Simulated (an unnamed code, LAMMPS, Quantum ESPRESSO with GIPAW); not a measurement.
# Melt-quench, DFT and GIPAW on a model aluminosilicate glass

Aim: build a small model, relax it by DFT, and compute the NMR parameters of every atom, sorted by its surroundings. The system is an aluminosilicate glass of 43 atoms, Si3Al8Sr7O25.

**1. Making the glass**

A disordered network takes many picoseconds of dynamics to form, which is cheap only with a classical potential.

3 SiO2, 4 Al2O3 and 7 SrO are placed at random in a cube, melted at 3500 K and cooled at 100 K/ps under a pair potential with partial charges, then annealed from 600 K and put through a short minimisation. The parameters are a working set for making starting structures, not a validated force field for this composition.

Input file glass.data:

```
glass

43 atoms
4 atom types

0 8.4670 xlo xhi
0 8.4670 ylo yhi
0 8.4670 zlo zhi

Masses

1 28.085 # Si
2 26.982 # Al
3 87.620 # Sr
4 15.999 # O

Atoms # charge

1 1 2.4000 6.2217 2.2994 3.2013
2 1 2.4000 7.2050 4.6303 0.3590
3 1 2.4000 0.8835 4.7058 6.5373
4 2 1.8000 4.4513 3.1591 4.8521
5 2 1.8000 8.2693 6.6272 2.3859
6 2 1.8000 7.5938 8.3010 1.5983
7 2 1.8000 3.8969 6.3649 5.8259
8 2 1.8000 6.4559 2.8563 8.4617
9 2 1.8000 2.8639 6.1014 1.5668
10 2 1.8000 7.3573 6.2514 4.9265
11 2 1.8000 2.6491 1.6696 5.6753
12 3 1.2000 2.1580 4.0697 4.1666
13 3 1.2000 5.4825 0.6601 0.2406
14 3 1.2000 3.1384 1.5290 2.3538
15 3 1.2000 1.4688 6.9086 6.1710
16 3 1.2000 7.9045 4.1038 4.7361
17 3 1.2000 7.2400 7.1849 0.0516
18 3 1.2000 6.4228 3.0177 6.3347
19 4 -1.2000 2.0917 0.7525 7.5338
20 4 -1.2000 6.5504 7.0255 6.9147
21 4 -1.2000 3.2583 7.6591 4.2474
22 4 -1.2000 3.0806 3.5810 7.0006
23 4 -1.2000 4.9607 3.1611 1.2747
24 4 -1.2000 0.0542 0.3129 3.5878
[... 16 lines left out ...]
41 4 -1.2000 1.5767 7.6618 0.3504
42 4 -1.2000 1.8238 0.4117 4.4549
43 4 -1.2000 2.7522 5.9748 4.2867
```

Input file in.glass:

```
units metal
atom_style charge
boundary p p p
read_data glass.data
pair_style hybrid/overlay coul/dsf 0.25 8.0 pedone 5.5
pair_coeff * * coul/dsf
pair_coeff 1 1 pedone 0 1 1 20 # Si-Si
pair_coeff 1 2 pedone 0 1 1 20 # Si-Al
pair_coeff 1 3 pedone 0 1 1 20 # Si-Sr
pair_coeff 1 4 pedone 0.340554 2.0067 2.1 1 # Si-O
pair_coeff 2 2 pedone 0 1 1 20 # Al-Al
pair_coeff 2 3 pedone 0 1 1 20 # Al-Sr
pair_coeff 2 4 pedone 0.361581 1.900442 2.164818 0.9 # Al-O
pair_coeff 3 3 pedone 0 1 1 20 # Sr-Sr
pair_coeff 3 4 pedone 0.019623 1.886 3.32833 3 # Sr-O
pair_coeff 4 4 pedone 0.042395 1.379316 3.618701 22 # O-O
neigh_modify every 1 delay 0 check yes one 4000
minimize 1e-6 1e-6 300 3000
reset_timestep 0
timestep 0.001
velocity all create 3500 1035 mom yes rot yes
thermo_style custom step temp pe press vol density
thermo 5000
fix 1 all nvt temp 3500 3500 0.1
run 20000
unfix 1
timestep 0.002
thermo 1333
dump 1 all custom 3200 quench.dump id type xs ys zs
dump_modify 1 sort id
fix 2 all nvt temp 3500 300 0.1
run 16000
unfix 2
undump 1
thermo 2500
fix 3 all npt temp 600 300 0.1 iso 1.0 1.0 1.0
run 15000
unfix 3
fix 4 all box/relax iso 0.0
minimize 1e-10 1e-8 2000 20000
write_dump all custom final.dump id type xs ys zs modify sort id
```

Command:

```
$ lmp -in in.glass -log none -nocite
```

Numbers of over 12 decimals in the logs are rounded to 6 here.

Output:

```text
LAMMPS
  orthogonal box = (0 0 0) to (8.467 8.467 8.467)
  43 atoms
   Step          Temp          E_pair         E_mol          TotEng         Press
         0   0             -212.11957      0             -212.11957      430668.43
       106   0             -519.5421       0             -519.5421      -14471.422
106 steps with 43 atoms
Minimization stats:
  Stopping criterion = linesearch alpha is zero
  Energy initial, next-to-last, final =
     -212.119571713214  -519.542102660146  -519.542102660146
   Step          Temp          PotEng         Press          Volume        Density
         0   3500          -519.5421       18964.43       606.99998      3.5930726
      5000   3547.4605     -492.5233       94796.789      606.99998      3.5930726
     10000   3664.76       -497.31438      65164.75       606.99998      3.5930726
     15000   3754.4262     -497.51479      68753.816      606.99998      3.5930726
     20000   3060.4346     -499.53835      43424.622      606.99998      3.5930726
20000 steps with 43 atoms
   Step          Temp          PotEng         Press          Volume        Density
     20000   3060.4346     -499.53835      43424.622      606.99998      3.5930726
     21328   2657.4407     -496.92854      86719.191      606.99998      3.5930726
     22661   3279.126      -504.63402      52902.443      606.99998      3.5930726
     23994   2230.5842     -508.69274      81323.327      606.99998      3.5930726
     25327   2747.3232     -510.02445      47659.028      606.99998      3.5930726
     26660   2478.95       -508.40546      34000.059      606.99998      3.5930726
     27993   1702.9098     -511.19782      30620.054      606.99998      3.5930726
     29326   1710.8659     -514.74308      15734.773      606.99998      3.5930726
     30659   1359.1656     -516.22826      51519.295      606.99998      3.5930726
     31992   963.14245     -516.26967      21099.243      606.99998      3.5930726
     33325   870.23354     -518.45209      12646.914      606.99998      3.5930726
     34658   569.84495     -521.07591      23961.091      606.99998      3.5930726
     35991   264.80576     -521.57887      12372.523      606.99998      3.5930726
     36000   324.88131     -521.90293     -940.12649      606.99998      3.5930726
16000 steps with 43 atoms
   Step          Temp          PotEng         Press          Volume        Density
     36000   324.88131     -521.90293     -940.12649      606.99998      3.5930726
     37500   493.32927     -520.11609     -7485.4163      644.44686      3.3842899
     40000   571.7181      -520.48084     -1492.1242      621.77175      3.50771
     42500   418.65836     -520.82329     -5192.1237      621.95679      3.5066664
     45000   403.18124     -521.51229      5197.3591      616.17822      3.5395522
     47500   468.73829     -521.71257      6629.0962      615.67823      3.5424267
     50000   312.10441     -521.46744     -6930.9615      618.38664      3.5269116
     51000   347.51079     -522.10376      11935.837      606.03285      3.5988066
15000 steps with 43 atoms
WARNING: Energy due to 1 extra global DOFs will be included in minimizer energies
   Step          Temp          PotEng         Press          Volume        Density
     51000   347.51079     -522.10376      11935.837      606.03285      3.5988066
     51082   347.51079     -523.2063       3630.3887      607.56751      3.5897163
82 steps with 43 atoms
Minimization stats:
  Stopping criterion = energy tolerance
  Energy initial, next-to-last, final =
     -522.103759227444  -523.206297480908  -523.206297502354
```

**2. Relaxation by DFT**

NMR parameters follow bond lengths and angles closely, so the start is relaxed by DFT first. Cell and atoms are free.

This step: DFT, PBE, plane waves, PAW, scalar-relativistic, relaxation; PAW set soft_1 (unnamed code).

Input file input.yaml:

```yaml
crystal:
  lattice:
    - [8.4696379671, 0.0, 0.0]
    - [0.0, 8.4696379671, 0.0]
    - [0.0, 0.0, 8.4696379671]
  atoms:
    - { symbol: Si, position: [0.365388, 0.550005, 0.374431] }
    - { symbol: Si, position: [0.034762, 0.237483, 0.886208] }
    - { symbol: Si, position: [0.925367, 0.221341, 0.226459] }
    - { symbol: Al, position: [0.389039, 0.325325, 0.91743] }
    - { symbol: Al, position: [0.100101, 0.881286, 0.801186] }
    - { symbol: Al, position: [0.585882, 0.24765, 0.335022] }
    - { symbol: Al, position: [0.712509, 0.35828, 0.694044] }
    - { symbol: Al, position: [0.986353, 0.857548, 0.121983] }
    - { symbol: Al, position: [0.37501, 0.004131, 0.152232] }
    - { symbol: Al, position: [0.311253, 0.676618, 0.051709] }
    - { symbol: Al, position: [0.805567, 0.749179, 0.771797] }
    - { symbol: Sr, position: [0.713735, 0.887266, 0.430964] }
    - { symbol: Sr, position: [0.157847, 0.841166, 0.438699] }
    - { symbol: Sr, position: [0.315494, 0.208067, 0.567659] }
    - { symbol: Sr, position: [0.686977, 0.59194, 0.131731] }
    - { symbol: Sr, position: [0.679461, 0.060122, 0.951896] }
    - { symbol: Sr, position: [0.437669, 0.722418, 0.72403] }
    - { symbol: Sr, position: [0.973202, 0.516322, 0.50761] }
    - { symbol: O, position: [0.429697, 0.378407, 0.341938] }
    - { symbol: O, position: [0.253723, 0.950276, 0.689637] }
    - { symbol: O, position: [0.671928, 0.889702, 0.71857] }
    - { symbol: O, position: [0.00888, 0.285088, 0.068525] }
    - { symbol: O, position: [0.515109, 0.662807, 0.39331] }
    - { symbol: O, position: [0.259307, 0.617358, 0.236188] }
    - { symbol: O, position: [0.855191, 0.782261, 0.969016] }
    - { symbol: O, position: [0.876941, 0.03558, 0.200472] }
    - { symbol: O, position: [0.488264, 0.061304, 0.325713] }
    - { symbol: O, position: [0.974743, 0.786876, 0.664217] }
    - { symbol: O, position: [0.168731, 0.742954, 0.931014] }
    - { symbol: O, position: [0.179198, 0.946466, 0.17374] }
    - { symbol: O, position: [0.692302, 0.278213, 0.507961] }
    - { symbol: O, position: [0.540751, 0.299275, 0.781233] }
    - { symbol: O, position: [0.024741, 0.255329, 0.376077] }
    - { symbol: O, position: [0.265387, 0.562048, 0.533339] }
    - { symbol: O, position: [0.015885, 0.046733, 0.883871] }
    - { symbol: O, position: [0.88993, 0.299559, 0.783262] }
    - { symbol: O, position: [0.735375, 0.565759, 0.712683] }
    - { symbol: O, position: [0.460075, 0.833087, 0.065681] }
    - { symbol: O, position: [0.74258, 0.29985, 0.208127] }
    - { symbol: O, position: [0.928279, 0.727365, 0.281781] }
    - { symbol: O, position: [0.410422, 0.169024, 0.043671] }
    - { symbol: O, position: [0.417529, 0.519067, 0.976578] }
    - { symbol: O, position: [0.202116, 0.298019, 0.829952] }
  symmetry: { detect: false }
kpoints:
  mp_grid: { grid: [2, 2, 2] }
scf:
  occupations: { method: fermi_dirac, width: 0.05 }
hamiltonian:
  xc: pbe
  pseudopotentials: { kind: paw, paw: { folder: soft_1 } }
output:
  forces: true
  stress: true
relax:
  f_tol: 0.04
  max_steps: 160
  escape_saddle: false
  cell: { stress_tol: 0.4, fix: [] }
```

Command:

```
$ dft run input.yaml --threads 4 --pin off --max-ram 14336MiB --backend cpu --events-out ev --progress --plain --runs-dir out
```

Output:

```text
Engine: dft, aarch64-unknown-linux-gnu
Pseudopotentials: kind: paw
Pseudopotential: Si, paw, valence charge 4, recommended cutoff 420 eV (normal), soft_1/Si.paw
Pseudopotential: Al, paw, valence charge 3, recommended cutoff 420 eV (normal), soft_1/Al.paw
Pseudopotential: Sr, paw, valence charge 10, recommended cutoff 420 eV (normal), soft_1/Sr.paw
Pseudopotential: O, paw, valence charge 6, recommended cutoff 420 eV (normal), soft_1/O.paw
Functional definition: PBE
  parameter kappa = 0.804
  parameter beta = 0.066725
  exchange = pbe_x(kappa = kappa, mu = beta*pi^2/3)
  correlation = pbe_c(beta = beta)
Crystal: 43 atoms, lattice volume = 607.568 Å³
Basis set: ecut = 420 eV, 11837 PW (Γ), exchange–correlation on 120×120×120 points (8 copies of the dense FFT grid, shifted against one another)
Bands: 171, of which v1, the nominal top of the filled ones, is band 128 counted from 1 (127 counted from 0)
Symmetry: 1 space group operations
k-points: 8
Non-local potential: Si, projectors of the file, l = 0: 2, l = 1: 2, l = 2: 1
Non-local potential: Al, projectors of the file, l = 0: 2, l = 1: 2, l = 2: 1
Non-local potential: Sr, projectors of the file, l = 0: 3, l = 1: 2, l = 2: 2
Non-local potential: O, projectors of the file, l = 0: 2, l = 1: 2, l = 2: 1
PAW form: soft (Blöchl's): semilocal exchange-correlation on the pseudo side does not see the compensation charge
PAW one-centre angular grid: Si, 110 points (default); XC on 64 Gauss nodes
PAW one-centre angular grid: Al, 110 points (default); XC on 64 Gauss nodes
PAW one-centre angular grid: Sr, 110 points (default); XC on 64 Gauss nodes
PAW one-centre angular grid: O, 110 points (default); XC on 64 Gauss nodes
Initial density: superposition of atomic densities (chi_scale 0.1, normalization cell, long waves kept (reshape's long-wave potential 0.76 eV rms))
Initial wavefunctions: pseudopotential atomic-orbital guess
Functional: x = pbe(κ = 0.804, μ = 0.219515), c = pbe(β = 0.066725)
SCF iter   1: F=—  HF=-45282.946786 eV  |F-HF|=—  |Δ(HF+E_count)|=         —  Δρ=7.14e-2  dr2=5.76e1  ethr=3.10e-3  ⟨swp⟩=9.6  Hψ=8160  notcnv=0  defer=57
preconditioner: auto → Resta (q_TF=auto, 2.362 Å⁻¹)  ε∞=3.8  [insulator: Δε(μ)=0.980 eV  Ē_g=14.115 eV  σ=0.050 eV  W_gap=1.00  n_scr=146 (ndim 8)  ℏωp=23.4 eV  f_vac=0.005  D(μ)=0.00/eV (n_scr^D=0)  ε∞_Penn≈3.8]
SCF iter   2: F=—  HF=-45268.780358 eV  |F-HF|=—  |Δ(HF+E_count)|=    1.42e1  Δρ=3.65e-2  dr2=1.61e1  ethr=3.10e-3  ⟨swp⟩=3.0  Hψ=2697  notcnv=0  defer=267
SCF iter   3: F=—  HF=-45263.959690 eV  |F-HF|=—  |Δ(HF+E_count)|=    4.82e0  Δρ=1.25e-2  dr2=1.75e0  ethr=3.10e-3  ⟨swp⟩=3.2  Hψ=2463  notcnv=0  defer=285
SCF iter   4: F=—  HF=-45263.676009 eV  |F-HF|=—  |Δ(HF+E_count)|=   2.84e-1  Δρ=4.53e-3  dr2=1.70e-1  ethr=6.85e-4  ⟨swp⟩=4.2  Hψ=2625  notcnv=0  defer=285
SCF iter   5: F=—  HF=-45263.707636 eV  |F-HF|=—  |Δ(HF+E_count)|=   3.16e-2  Δρ=1.46e-3  dr2=1.62e-2  ethr=6.66e-5  ⟨swp⟩=3.2  Hψ=1743  notcnv=0  defer=285
SCF iter   6: F=—  HF=-45263.711917 eV  |F-HF|=—  |Δ(HF+E_count)|=   4.28e-3  Δρ=6.83e-4  dr2=2.94e-3  ethr=6.33e-6  ⟨swp⟩=2.0  Hψ=2109  notcnv=0  defer=285
SCF iter   7: F=—  HF=-45263.712863 eV  |F-HF|=—  |Δ(HF+E_count)|=   9.46e-4  Δρ=1.99e-4  dr2=2.23e-4  ethr=1.15e-6  ⟨swp⟩=2.0  Hψ=2544  notcnv=0  defer=285
SCF iter   8: F=—  HF=-45263.712961 eV  |F-HF|=—  |Δ(HF+E_count)|=   9.73e-5  Δρ=8.79e-5  dr2=3.70e-5  ethr=8.70e-8  ⟨swp⟩=2.0  Hψ=2051  notcnv=0  defer=285
SCF iter   9: F=—  HF=-45263.712736 eV  |F-HF|=—  |Δ(HF+E_count)|=   2.25e-4  Δρ=2.71e-5  dr2=4.34e-6  ethr=1.45e-8  ⟨swp⟩=2.0  Hψ=2051  notcnv=0  defer=285
SCF iter  10: F=—  HF=-45263.712739 eV  |F-HF|=—  |Δ(HF+E_count)|=   2.65e-6  Δρ=7.11e-6  dr2=3.66e-7  ethr=1.70e-9  ⟨swp⟩=2.0  Hψ=2051  notcnv=0  defer=285
[...]
E_local      = -15475.157631  (includes V_loc(G=0)·N_el)
  E_nonlocal   = 3084.126590
  E_hartree    = 5176.807976
  E_xc         = -3519.755708
  E_vxc        = -3790.608207  (∫ρ·V_xc dr)
  E_paw        = -28200.481191  (= ΣΔE_a)
  E_vpaw       = -1424.843785  (= ΣTr[D̂ρ^β])
  E_aug_tail   = 0.019554  (compensation charges beyond the density's cutoff)
  E_ewald      = -12569.585487
  E_smearing   = -0.000000  (= −TS)
  E_closure    = -0.000000  (closes the sum)
  Σ components = -45266.980268   (vs F -45266.980268, Δ=0.00e0)
--- Forces (eV/Å), atoms counted from 1 ---
  atom   1  Si     0.00148053    -0.01248795     0.00165088
  atom   2  Si     0.00341179    -0.00305400    -0.01359892
  atom   3  Si     0.00744138    -0.02303605     0.00683131
  atom   4  Al     0.00042752    -0.00198291    -0.00785816
  atom   5  Al     0.00632714    -0.00123685     0.00212078
  atom   6  Al    -0.00515080    -0.00078373     0.01166458
  atom   7  Al    -0.01177826     0.00918897    -0.00820114
  atom   8  Al     0.00099277    -0.01023506     0.00303724
  atom   9  Al     0.00163180    -0.00742177     0.01146967
  atom  10  Al    -0.00015951    -0.00890812     0.00022350
  atom  11  Al    -0.00423692    -0.00199954     0.01279397
  atom  12  Sr     0.00668838     0.00588079    -0.01323897
  atom  13  Sr    -0.00834912     0.00656845    -0.01860682
  atom  14  Sr    -0.00028661     0.02022356    -0.00985604
[...]
atom  39  O      0.00474184     0.00785593    -0.01024323
  atom  40  O     -0.00058774     0.00164381     0.01204343
  atom  41  O      0.00269705    -0.00003841     0.00208266
  atom  42  O      0.00197006    -0.00256308    -0.00299346
  atom  43  O      0.00571206     0.00510087     0.01096881
  max |Σ_I F_I| component: 4.89e-5 eV/Å
--- Stress (GPa, compression-positive) ---
       -0.022104      -0.016321       0.004260
       -0.016329       0.010967      -0.011713
        0.004257      -0.011715       0.042857
  P = ⅓ Tr σ = 0.0106 GPa (0.106 kbar)
--- Relaxed structure (12 steps of the walk, 12 accepted, 2 SCFs on fresh bases) ---
  F+E_penalty+E_count = -45266.98026754 eV   max|allowed force component| = 2.303e-2 eV/Å   (the final SCF, on the basis selected at the relaxed cell)
  cell:  # Å, volume = 624.1258 Å³
    - [8.221198, -0.252095, -0.287795]
    - [-0.252095, 8.587572, -0.140485]
    - [-0.287795, -0.140485, 8.860931]
  atoms:
    - { symbol: Si, position: [0.369498, 0.553968, 0.363218] }
    - { symbol: Si, position: [0.023686, 0.220914, 0.901640] }
    - { symbol: Si, position: [0.926991, 0.226216, 0.223153] }
    - { symbol: Al, position: [0.377180, 0.329251, 0.922315] }
    - { symbol: Al, position: [0.141337, 0.895308, 0.777021] }
    - { symbol: Al, position: [0.597549, 0.261793, 0.346351] }
    - { symbol: Al, position: [0.698626, 0.345509, 0.712886] }
    - { symbol: Al, position: [0.963969, 0.879527, 0.137245] }
    - { symbol: Al, position: [0.376175, 0.015558, 0.157983] }
    - { symbol: Al, position: [0.325981, 0.691333, 0.049160] }
    - { symbol: Al, position: [0.825862, 0.738917, 0.777942] }
    - { symbol: Sr, position: [0.705950, 0.909979, 0.457252] }
    - { symbol: Sr, position: [0.173566, 0.827462, 0.428219] }
    - { symbol: Sr, position: [0.284791, 0.227483, 0.552895] }
    - { symbol: Sr, position: [0.690090, 0.604773, 0.138809] }
    - { symbol: Sr, position: [0.648002, 0.028015, 0.927804] }
    - { symbol: Sr, position: [0.442952, 0.651998, 0.715415] }
    - { symbol: Sr, position: [0.937555, 0.502853, 0.489872] }
    - { symbol: O, position: [0.432664, 0.381014, 0.331992] }
    - { symbol: O, position: [0.276330, 0.970403, 0.649890] }
    - { symbol: O, position: [0.660744, 0.850823, 0.720862] }
    - { symbol: O, position: [0.028401, 0.287095, 0.079540] }
    - { symbol: O, position: [0.527855, 0.674064, 0.410431] }
    - { symbol: O, position: [0.257495, 0.621307, 0.222407] }
    - { symbol: O, position: [0.856941, 0.773280, 0.979186] }
    - { symbol: O, position: [0.847503, 0.048531, 0.176166] }
    - { symbol: O, position: [0.489368, 0.075462, 0.334093] }
    - { symbol: O, position: [0.982223, 0.788720, 0.655031] }
    - { symbol: O, position: [0.224499, 0.746486, 0.883046] }
    - { symbol: O, position: [0.173619, 0.941662, 0.181674] }
    - { symbol: O, position: [0.704642, 0.277426, 0.525041] }
    - { symbol: O, position: [0.498573, 0.311702, 0.764089] }
[...]
- { symbol: O, position: [0.760947, 0.333967, 0.232684] }
    - { symbol: O, position: [0.904263, 0.759869, 0.295043] }
    - { symbol: O, position: [0.416527, 0.168530, 0.034092] }
    - { symbol: O, position: [0.433813, 0.526238, 0.983938] }
    - { symbol: O, position: [0.174786, 0.314691, 0.824229] }
[key lines of the parts left out:]
SCF converged after 4 iterations
Free energy (F): -45266.980268 eV
Fermi energy:    6.877597 eV
```

Run time: 3.3 min. Hardware: 4 threads of Arm Neoverse V2, shared host; peak memory 2.4 GiB.

Step by step:

```tsv
step	energy less that of the first step (eV)	largest force component (eV/Å)	pressure (GPa)	volume (Å³)
1	0.0000	2.2985	5.90	607.57
2	-1.7979	1.3177	3.35	612.96
3	-2.4463	0.4991	0.66	619.49
4	-2.7966	0.3288	-0.01	620.95
5	-2.9399	0.5632	-0.51	622.07
6	-3.1202	0.1569	0.02	621.65
7	-3.1515	0.2056	-0.08	622.06
8	-3.1588	0.1205	0.02	622.10
9	-3.1660	0.0483	0.00	621.94
10	-3.1666	0.0319	0.02	621.83
11*	-3.2608	0.0315	0.26	621.83
12	-3.2604	0.0498	-0.10	624.46
13	-3.2635	0.0231	0.01	624.13
14*	-3.2675	0.0230	0.01	624.13
```

Relaxation steps marked * repeat the geometry before them on a plane-wave basis chosen anew for their cell, so energy and pressure can jump there.

```tsv
cell as run	before	after	change
a (Å)	8.470	8.230	-2.8 %
b (Å)	8.470	8.592	+1.4 %
c (Å)	8.470	8.867	+4.7 %
α (°)	90.00	91.79	+2.0 %
β (°)	90.00	93.83	+4.3 %
γ (°)	90.00	93.40	+3.8 %
volume (Å³/atom)	14.13	14.51	+2.7 %
```

The atoms that moved most (Å, as changes of fractional coordinates times the final cell):

```tsv
atom	dx	dy	dz	length
O36	-0.416	-0.448	0.416	0.739
O29	0.471	0.023	-0.442	0.646
Sr17	0.064	-0.605	-0.068	0.612
O20	0.192	0.173	-0.362	0.444
Al5	0.342	0.113	-0.228	0.427
Sr16	-0.244	-0.264	-0.200	0.411
O32	-0.345	0.120	-0.142	0.392
O39	0.135	0.285	0.208	0.378
```

(Continued in part 2 of 3.)

[Banner, clock, file and message-heading lines were taken out of the pw.x and gipaw.x logs.]

[Logs are printed without paths, hosts, clocks, repeated set-up lines and the standing remarks that a program may print on its own settings, such as how far it seeks lower states.]

[Hosts, paths, dates, database ids (printed as entryN), source tags and the programs' standing remarks are cut or masked in the printed files.]

[Where a shifted k mesh is named, it is that of the shielding runs; field gradients and relaxations by the unnamed code can have run on the unshifted mesh.]

[This study's Quantum ESPRESSO runs used a patched development version (8.0dev).]
